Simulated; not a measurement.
Entries from a set of simulations; values are calculated unless marked as measured.

(KF)3(LiCl)1 [001] superlattice, started as rocksalt type: from the cell to its phonons. It takes space group P4/mmm (No. 123, tetragonal). Conventional cell: a = 3.669 Å, b = 3.669 Å, c = 11.233 Å, α = 90.00°, β = 90.00°, γ = 90.00°. Cl has 4 Li at 2.59 Å and 2 K at 2.98 Å nearest. Nearest to F lie 5 K at 2.60 to 2.74 Å. Nearest to F lie 6 K at 2.59 to 2.64 Å. Nearest to K lie 5 F at 2.60 to 2.64 Å and 1 Cl at 2.98 Å. Nearest to K lie 6 F at 2.59 to 2.74 Å. Li has 4 Cl at 2.59 Å nearest. Farther neighbours and most contacts between anions are not listed. The calculation used DFT PBEsol, scalar-relativistic, plane waves, PAW, with cutoff 420 eV, 8×8×2 k-mesh, fixed occupations in one of its runs. The space group after relaxation (within 0.01 Å) is P4/mmm and the volume per atom is 18.9 Å³. The gap on the k-mesh is 5.72 eV and the highest optical mode at the zone centre (no LO-TO term) is 248 cm⁻¹. The top of the zone-centre spectrum with the field is 357 cm⁻¹ and the lowest optical zone-centre mode is -172 cm⁻¹. The mean high-frequency dielectric constant is 2.20 and the largest Born charge (third of the trace) is -1.18 e. For “imaginary modes at Γ (the only wavevector solved)” the answer is yes. It took 4 runs, 3.5 min in all on 4 threads of Intel Xeon Platinum 8375C at 2.90GHz (Ice Lake), shared host (the runs of this entry). A zone-centre mode is imaginary (172.4i cm⁻¹), so this structure is not a minimum of the energy. Without the field, the optical modes at Γ span -172 to 248 cm⁻¹ (negative means imaginary). The structure was built from a prototype and need not be the compound's stable phase. The starting cell was built on a prototype and not taken from a measurement, so the phase need not exist. With the macroscopic field of the longitudinal modes the top of the zone-centre spectrum lies at 357 cm⁻¹, against 248 cm⁻¹ without it. These are harmonic frequencies at zero temperature: anharmonic shifts, linewidths and thermal expansion are left out.

```xyz
8
Lattice="2.5944 2.5944 0.0000 -2.5944 2.5944 0.0000 0.0000 0.0000 11.2332" Properties=species:S:1:pos:R:3 pbc="T T T"
Cl    0.0000    0.0000    8.4249
F     0.0000    2.5944    0.0660
F     0.0000    0.0000    2.8083
F     0.0000    2.5944    5.5506
K     0.0000    0.0000    0.1697
K     0.0000    2.5944    2.8083
K     0.0000    0.0000    5.4469
Li    0.0000    2.5944    8.4249
```

[Logs are printed without paths, hosts, clocks, repeated set-up lines and the standing remarks that a program may print on its own settings, such as how far it seeks lower states.]

[Hosts, paths, dates, database ids (printed as entryN), source tags and the programs' standing remarks are cut or masked in the printed files.]
